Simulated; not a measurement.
# λ, α²F and ρ(T) of NiPt in the L11 ordering, part 2 of 5

How good a conductor is NiPt in the L11 ordering when only phonons scatter, and how much computing does the answer need?

DFT LDA, scalar-relativistic, plane waves, PAW.

So far: Set-up; Relaxing cell and atoms.

The structure was built from a prototype and need not be the compound's stable phase.

## Step 2: Relaxing cell and atoms (continued)

Valence density in the ac plane of the conventional cell at fractional y = 0.333, with atoms of Ni and Pt within 0.2 Å of it. It is the smooth field of the valence electrons, not physical close to the nuclei.

Ten steps, logarithmic in the rise over the least value, from '_' (0 e/Å³) to '@' (37 e/Å³), each cell a mean:
```
....::::......__________________
________________..............__
....______..::--====++++====--::
::........::--++****######**++==
::........::--==++**********++--
..________....::::----------::..
____......______________________
..::::::::....________________..
....::::::....__________________
____......______________________
....::::::....________________..
----====----::....________....::
::--------::::....________....::
..............________________..
____________....::========--::..
..________..::==**%%@@@@@@##++--
..________..::--++##%%%%%%**==::
______________....::::::::....__
....::::::......____________....
::----==----::......______....::
::--------::::....________......
..............__________________
__........______________________
..::::::::....________________..
```
Columns run along a (2.7 Å), rows up along c (12.4 Å), edges of the conventional cell, whose origin can differ from the input's. Atoms in or near the plane, at fractional coordinates: Ni at (0.67, 0.33), Pt at (0.67, 0.83).

ELF in the ac plane of the conventional cell at fractional y = 0.333, with atoms of Ni and Pt within 0.2 Å of it. It is the smooth field of the valence electrons, not physical close to the nuclei.

Values, 24 rows by 16 columns, each cell a mean:
```
0.18 0.19 0.20 0.20 0.19 0.18 0.18 0.19 0.22 0.26 0.27 0.27 0.26 0.23 0.20 0.18
0.23 0.20 0.19 0.19 0.20 0.22 0.25 0.28 0.30 0.31 0.31 0.31 0.31 0.30 0.28 0.26
0.30 0.27 0.26 0.26 0.27 0.29 0.33 0.40 0.46 0.49 0.51 0.51 0.50 0.47 0.42 0.35
0.36 0.30 0.29 0.29 0.29 0.33 0.44 0.55 0.63 0.67 0.67 0.67 0.67 0.65 0.59 0.48
0.35 0.29 0.28 0.29 0.28 0.32 0.41 0.52 0.60 0.64 0.65 0.65 0.64 0.62 0.55 0.45
0.28 0.25 0.24 0.24 0.25 0.27 0.30 0.34 0.38 0.41 0.42 0.42 0.41 0.39 0.36 0.32
0.20 0.19 0.18 0.18 0.19 0.20 0.22 0.25 0.27 0.29 0.30 0.30 0.29 0.28 0.26 0.23
0.18 0.19 0.21 0.21 0.21 0.19 0.18 0.19 0.21 0.23 0.25 0.25 0.24 0.22 0.19 0.17
0.18 0.18 0.19 0.19 0.19 0.19 0.18 0.18 0.18 0.19 0.20 0.20 0.20 0.19 0.18 0.17
0.23 0.23 0.24 0.24 0.23 0.23 0.22 0.21 0.20 0.18 0.17 0.17 0.18 0.20 0.21 0.22
0.30 0.32 0.33 0.33 0.32 0.30 0.28 0.26 0.24 0.22 0.21 0.21 0.22 0.23 0.25 0.28
0.37 0.41 0.43 0.43 0.41 0.37 0.32 0.28 0.27 0.27 0.27 0.26 0.26 0.27 0.29 0.33
0.35 0.39 0.42 0.42 0.40 0.35 0.31 0.28 0.27 0.28 0.28 0.28 0.28 0.27 0.28 0.31
0.28 0.29 0.30 0.30 0.29 0.28 0.27 0.25 0.24 0.23 0.22 0.22 0.23 0.24 0.25 0.27
0.20 0.22 0.25 0.25 0.23 0.21 0.19 0.20 0.22 0.25 0.27 0.27 0.25 0.22 0.20 0.19
0.18 0.18 0.21 0.21 0.19 0.18 0.21 0.27 0.36 0.47 0.55 0.56 0.49 0.39 0.30 0.23
0.18 0.19 0.22 0.22 0.20 0.18 0.20 0.25 0.32 0.40 0.46 0.48 0.43 0.35 0.27 0.21
0.23 0.24 0.26 0.26 0.25 0.24 0.22 0.20 0.20 0.21 0.21 0.21 0.21 0.20 0.20 0.21
0.29 0.32 0.33 0.34 0.33 0.31 0.29 0.27 0.26 0.26 0.25 0.25 0.25 0.26 0.26 0.28
0.35 0.40 0.44 0.44 0.42 0.38 0.33 0.30 0.28 0.27 0.28 0.28 0.28 0.27 0.27 0.30
0.34 0.37 0.39 0.40 0.39 0.36 0.32 0.29 0.27 0.25 0.25 0.25 0.25 0.26 0.27 0.30
0.28 0.29 0.30 0.30 0.30 0.29 0.27 0.25 0.23 0.21 0.19 0.19 0.20 0.22 0.24 0.26
0.20 0.20 0.21 0.21 0.20 0.20 0.20 0.20 0.19 0.18 0.18 0.17 0.18 0.18 0.19 0.20
0.19 0.20 0.20 0.20 0.20 0.18 0.17 0.17 0.19 0.21 0.21 0.21 0.20 0.19 0.18 0.18
```
Columns run along a (2.7 Å), rows up along c (12.4 Å), edges of the conventional cell, whose origin can differ from the input's. Atoms in or near the plane, at fractional coordinates: Ni at (0.67, 0.33), Pt at (0.67, 0.83).

The largest force is now zero by symmetry and the largest stress component 0.016 GPa.

## Step 3: Tight relaxation

No force is left; the cell is relaxed once more with another smearing and tight thresholds.

File input.yaml:

```yaml
crystal:
  lattice:
    - [3.6448023253, 1.7645341845, 1.7645341845]
    - [1.7645341845, 3.6448023253, 1.7645341845]
    - [1.7645341845, 1.7645341845, 3.6448023253]
  atoms:
    - { symbol: Ni, position: [0.0, 0.0, 0.0], spin: 0.78 }
    - { symbol: Pt, position: [0.5, 0.5, 0.5], spin: 0.23 }
kpoints:
  mp_grid: { grid: [15, 15, 15] }
hamiltonian:
  xc: lda
scf:
  occupations: { method: gaussian, width: 0.15 }
output:
  forces: true
  stress: true
  eigenvalues: true
  populations: true
  write_density: true
  write_potential: true
  elf: true
  volumetric_format: npy
magnetization:
  spin_polarized: true
relax:
  adjacent_minimum: "off"
  f_tol: 0.001
  max_steps: 60
  cell: { stress_tol: 0.01 }
```

Launch:

```
$ dft run input.yaml --threads 4 --pin off --max-ram 8192MiB --backend cpu --events-out ev --progress --plain --runs-dir out
```

Numbers of over 12 decimals in the logs are rounded to 6 here.

Log:

```text
[the first part of the log is left out]
  E_ewald      = -5776.402231
  E_core_change = 0.897990  (= ΣΔE_core)
  E_smearing   = -0.037146  (= −TS)
  E_closure    = 0.000000  (closes the sum)
  Σ components = -18018.436217   (vs F -18018.436217, Δ=0.00e0)
[...]
--- Stress (GPa, compression-positive) ---
       -0.001455       0.002675       0.002675
        0.002675      -0.001455       0.002675
        0.002675       0.002675      -0.001455
  P = ⅓ Tr σ = -0.0015 GPa (-0.015 kbar)
--- Band table (eV; the first three rows and the last of 688) ---
[...]
--- Relaxed structure (3 steps of the walk, 3 accepted, 1 SCFs on fresh bases) ---
[...]
cell:  # Å, volume = 25.3683 Å³
    - [3.645205, 1.764863, 1.764863]
    - [1.764863, 3.645205, 1.764863]
    - [1.764863, 1.764863, 3.645205]
  atoms:
    - { symbol: Ni, position: [0, 0, 0] }
    - { symbol: Pt, position: [0.500000, 0.500000, 0.500000] }
--- Löwdin populations: 2 sites ---
  site symbol       q [e]    m [muB]
     0     Ni     17.6820     0.6770
     1     Pt     17.9406     0.2260
  spilling = 0.010483 (of n_electrons = 36.000000)
```

Run time: 34 s. Hardware: 4 threads of Arm Neoverse V2, shared host; peak memory 0.61 GiB.

Little changed from the start: no atom moved by 0.005 Å and no cell edge by 0.1 %.

This step gave:

- magnetization: 0.8768 μB
- absolute magnetization: 0.9369 μB
- site moments: 0.7005, 0.1997 μB
- pressure: -0.001455 GPa

Spin density in the ac plane of the conventional cell at fractional y = 0.000, with atoms of Ni and Pt within 0.2 Å of it.

Values in e/Å³, 24 rows by 16 columns, each cell a mean:
```
1.2 0.9 0.5 0.2 0.1 0.0 0.0 0.0 0.0 0.0 0.0 0.0 0.1 0.2 0.4 0.9
0.0 0.0 0.0 0.0 0.0 0.0 0.0 0.0 0.0 0.0 0.0 0.0 0.0 0.0 0.0 0.0
0.0 0.0 0.0 0.0 0.0 0.0 0.0 0.0 0.0 0.0 0.0 0.0 0.0 0.0 0.0 0.0
0.0 0.0 0.0 0.0 0.0 0.0 0.0 0.0 0.0 0.0 0.0 0.0 0.0 0.0 0.0 0.0
0.0 0.0 0.0 0.0 0.0 0.0 0.0 0.0 0.0 0.0 0.0 0.0 0.0 0.0 0.0 0.0
0.0 0.0 0.0 0.0 0.0 0.0 0.0 0.0 0.0 0.0 0.0 0.0 0.0 0.0 0.0 0.0
0.0 0.0 0.0 0.0 0.0 0.0 0.0 0.0 0.0 0.0 0.0 0.0 0.0 0.0 0.0 0.0
0.0 0.0 0.0 0.0 0.0 0.0 0.0 0.0 0.1 0.0 0.0 0.0 0.0 0.0 0.0 0.0
0.0 0.0 0.0 0.0 0.0 0.0 0.0 0.0 0.0 0.0 0.0 0.0 0.0 0.0 0.0 0.0
0.0 0.0 0.0 0.0 0.0 0.0 0.0 0.0 0.0 0.0 0.0 0.0 0.0 0.0 0.0 0.0
0.1 0.1 0.1 0.0 0.0 0.0 0.0 0.0 0.0 0.0 0.0 0.0 0.0 0.0 0.1 0.1
0.1 0.1 0.1 0.1 0.0 0.0 0.0 0.0 0.0 0.0 0.0 0.0 0.0 0.1 0.1 0.1
0.1 0.1 0.1 0.1 0.0 0.0 0.0 0.0 0.0 0.0 0.0 0.0 0.0 0.1 0.1 0.1
0.1 0.0 0.0 0.0 0.0 0.0 0.0 0.0 0.0 0.0 0.0 0.0 0.0 0.0 0.0 0.0
0.0 0.0 0.0 0.0 0.0 0.0 0.0 0.0 0.0 0.0 0.0 0.0 0.0 0.0 0.0 0.0
0.0 0.0 0.0 0.0 0.0 0.0 0.0 0.0 0.0 0.0 0.0 0.0 0.0 0.0 0.0 0.0
0.0 0.0 0.0 0.0 0.0 0.0 0.0 0.0 0.0 0.0 0.0 0.0 0.0 0.0 0.0 0.0
0.0 0.0 0.0 0.0 0.0 0.0 0.0 0.0 0.0 0.0 0.0 0.0 0.0 0.0 0.0 0.0
0.0 0.0 0.0 0.0 0.0 0.0 0.0 0.0 0.0 0.0 0.0 0.0 0.0 0.0 0.0 0.0
0.0 0.0 0.0 0.0 0.0 0.0 0.0 0.0 0.0 0.0 0.0 0.0 0.0 0.0 0.0 0.0
0.0 0.0 0.0 0.0 0.0 0.0 0.0 0.0 0.0 0.0 0.0 0.0 0.0 0.0 0.0 0.0
0.0 0.0 0.0 0.0 0.0 0.0 0.0 0.0 0.0 0.0 0.0 0.0 0.0 0.0 0.0 0.0
0.1 0.1 0.1 0.0 0.0 0.0 0.0 0.0 0.0 0.0 0.0 0.0 0.0 0.0 0.1 0.1
2.0 1.5 0.7 0.3 0.1 0.0 0.0 0.0 0.0 0.0 0.0 0.0 0.1 0.3 0.7 1.5
```
Columns run along a (2.7 Å), rows up along c (12.4 Å), edges of the conventional cell, whose origin can differ from the input's. Atoms in or near the plane, at fractional coordinates: Ni at (0.00, 0.00), Pt at (0.00, 0.50).

Valence density in the ac plane of the conventional cell at fractional y = 0.000, with atoms of Ni and Pt within 0.2 Å of it. It is the smooth field of the valence electrons, not physical close to the nuclei.

Values in e/Å³, 24 rows by 16 columns, each cell a mean:
```
25 20 10  4  1  1  0  0  0  0  0  1  1  4 10 20
 1  1  1  1  0  0  0  0  0  0  0  0  0  1  1  1
 0  0  0  0  0  1  1  1  1  1  1  1  0  0  0  0
 0  0  0  1  1  1  2  2  2  2  2  1  1  1  0  0
 0  0  0  0  1  1  1  2  2  2  1  1  1  0  0  0
 0  0  0  0  0  0  0  1  1  1  0  0  0  0  0  0
 0  0  0  0  0  0  0  0  0  0  0  0  0  0  0  0
 0  0  0  0  0  0  1  1  1  1  1  0  0  0  0  0
 0  0  0  0  0  0  1  1  1  1  1  0  0  0  0  0
 0  0  0  0  0  0  0  0  0  0  0  0  0  0  0  0
 4  4  3  2  1  1  0  0  0  0  0  1  1  2  3  4
11 10  9  6  3  2  1  1  0  1  1  2  3  6  9 10
 9  9  7  5  3  1  1  0  0  0  1  1  3  5  7  9
 2  2  1  1  1  0  0  0  0  0  0  0  1  1  1  2
 0  0  0  0  0  0  0  0  0  0  0  0  0  0  0  0
 0  0  0  0  0  0  1  1  1  1  1  0  0  0  0  0
 0  0  0  0  0  0  1  1  1  1  1  0  0  0  0  0
 0  0  0  0  0  0  0  0  0  0  0  0  0  0  0  0
 0  0  0  0  0  1  1  1  1  1  1  1  0  0  0  0
 0  0  0  1  1  1  2  2  2  2  2  1  1  1  0  0
 0  0  0  0  1  1  1  2  2  2  1  1  1  0  0  0
 0  0  0  0  0  0  0  1  1  1  0  0  0  0  0  0
 3  3  2  1  1  0  0  0  0  0  0  0  1  1  2  3
42 33 17  6  2  1  0  0  0  0  0  1  2  6 17 33
```
Columns run along a (2.7 Å), rows up along c (12.4 Å), edges of the conventional cell, whose origin can differ from the input's. Atoms in or near the plane, at fractional coordinates: Ni at (0.00, 0.00), Pt at (0.00, 0.50).

Electrostatic potential energy in the ac plane of the conventional cell at fractional y = 0.000, with atoms of Ni and Pt within 0.2 Å of it. With pseudopotentials it is smooth inside the atoms' cores, unlike the true potential.

Values in eV, 24 rows by 16 columns, each cell a mean:
```
-42 -40 -33 -20  -3  11  20  22  23  22  20  12  -3 -20 -33 -40
  4   6  10  14  18  21  22  22  22  22  22  21  18  14  10   6
 22  22  21  20  19  17  14  12  11  12  14  17  19  20  21  22
 22  21  20  17  12   4  -5 -11 -13 -11  -5   4  12  17  20  21
 22  22  21  18  14   8   1  -5  -7  -5   1   8  14  19  21  22
 24  24  24  23  21  20  18  16  16  16  18  20  21  23  24  24
 24  24  24  23  22  21  19  17  17  17  19  21  22  23  24  24
 24  24  23  22  19  14   8   3   2   4   9  15  19  22  23  24
 24  24  23  22  20  17  12   8   7   8  12  17  20  22  23  24
 18  18  19  20  21  21  21  21  21  21  21  21  21  20  19  18
-26 -24 -17  -7   5  14  19  21  22  21  19  14   5  -7 -17 -24
-48 -48 -48 -44 -27  -6  11  18  19  18  11  -6 -27 -44 -48 -48
-48 -47 -44 -36 -19   0  13  19  20  19  13   0 -19 -36 -44 -47
 -7  -5   0   7  13  18  21  22  22  22  21  18  13   7   0  -5
 22  22  22  22  21  21  19  18  18  18  19  21  21  22  22  22
 24  24  23  21  19  15   9   4   2   4   9  14  19  22  23  24
 24  24  23  22  20  17  12   8   6   8  12  17  20  22  23  24
 24  24  24  24  23  21  20  19  19  19  20  21  23  24  24  24
 24  24  23  22  20  17  14  11  10  11  14  17  20  21  23  24
 22  22  20  17  12   4  -5 -11 -14 -11  -5   4  12  17  20  22
 22  22  20  18  14   8   1  -5  -7  -5   1   8  14  18  20  22
 21  21  21  21  20  19  18  17  17  17  18  19  20  21  21  21
-12 -10  -3   5  14  19  22  23  23  23  22  19  14   5  -3 -10
-47 -46 -41 -28 -10   8  18  22  22  22  18   8 -10 -28 -41 -46
```
Columns run along a (2.7 Å; values clipped at the 3rd and 97th percentile), rows up along c (12.4 Å), edges of the conventional cell, whose origin can differ from the input's. Atoms in or near the plane, at fractional coordinates: Ni at (0.00, 0.00), Pt at (0.00, 0.50).

The largest force is now zero by symmetry and the largest stress component 0.0027 GPa, small enough for phonons.

(Continued in part 3 of 5.)

[Logs are printed without paths, hosts, clocks, repeated set-up lines and the standing remarks that a program may print on its own settings, such as how far it seeks lower states.]

[Hosts, paths, dates, database ids (printed as entryN), source tags and the programs' standing remarks are cut or masked in the printed files.]
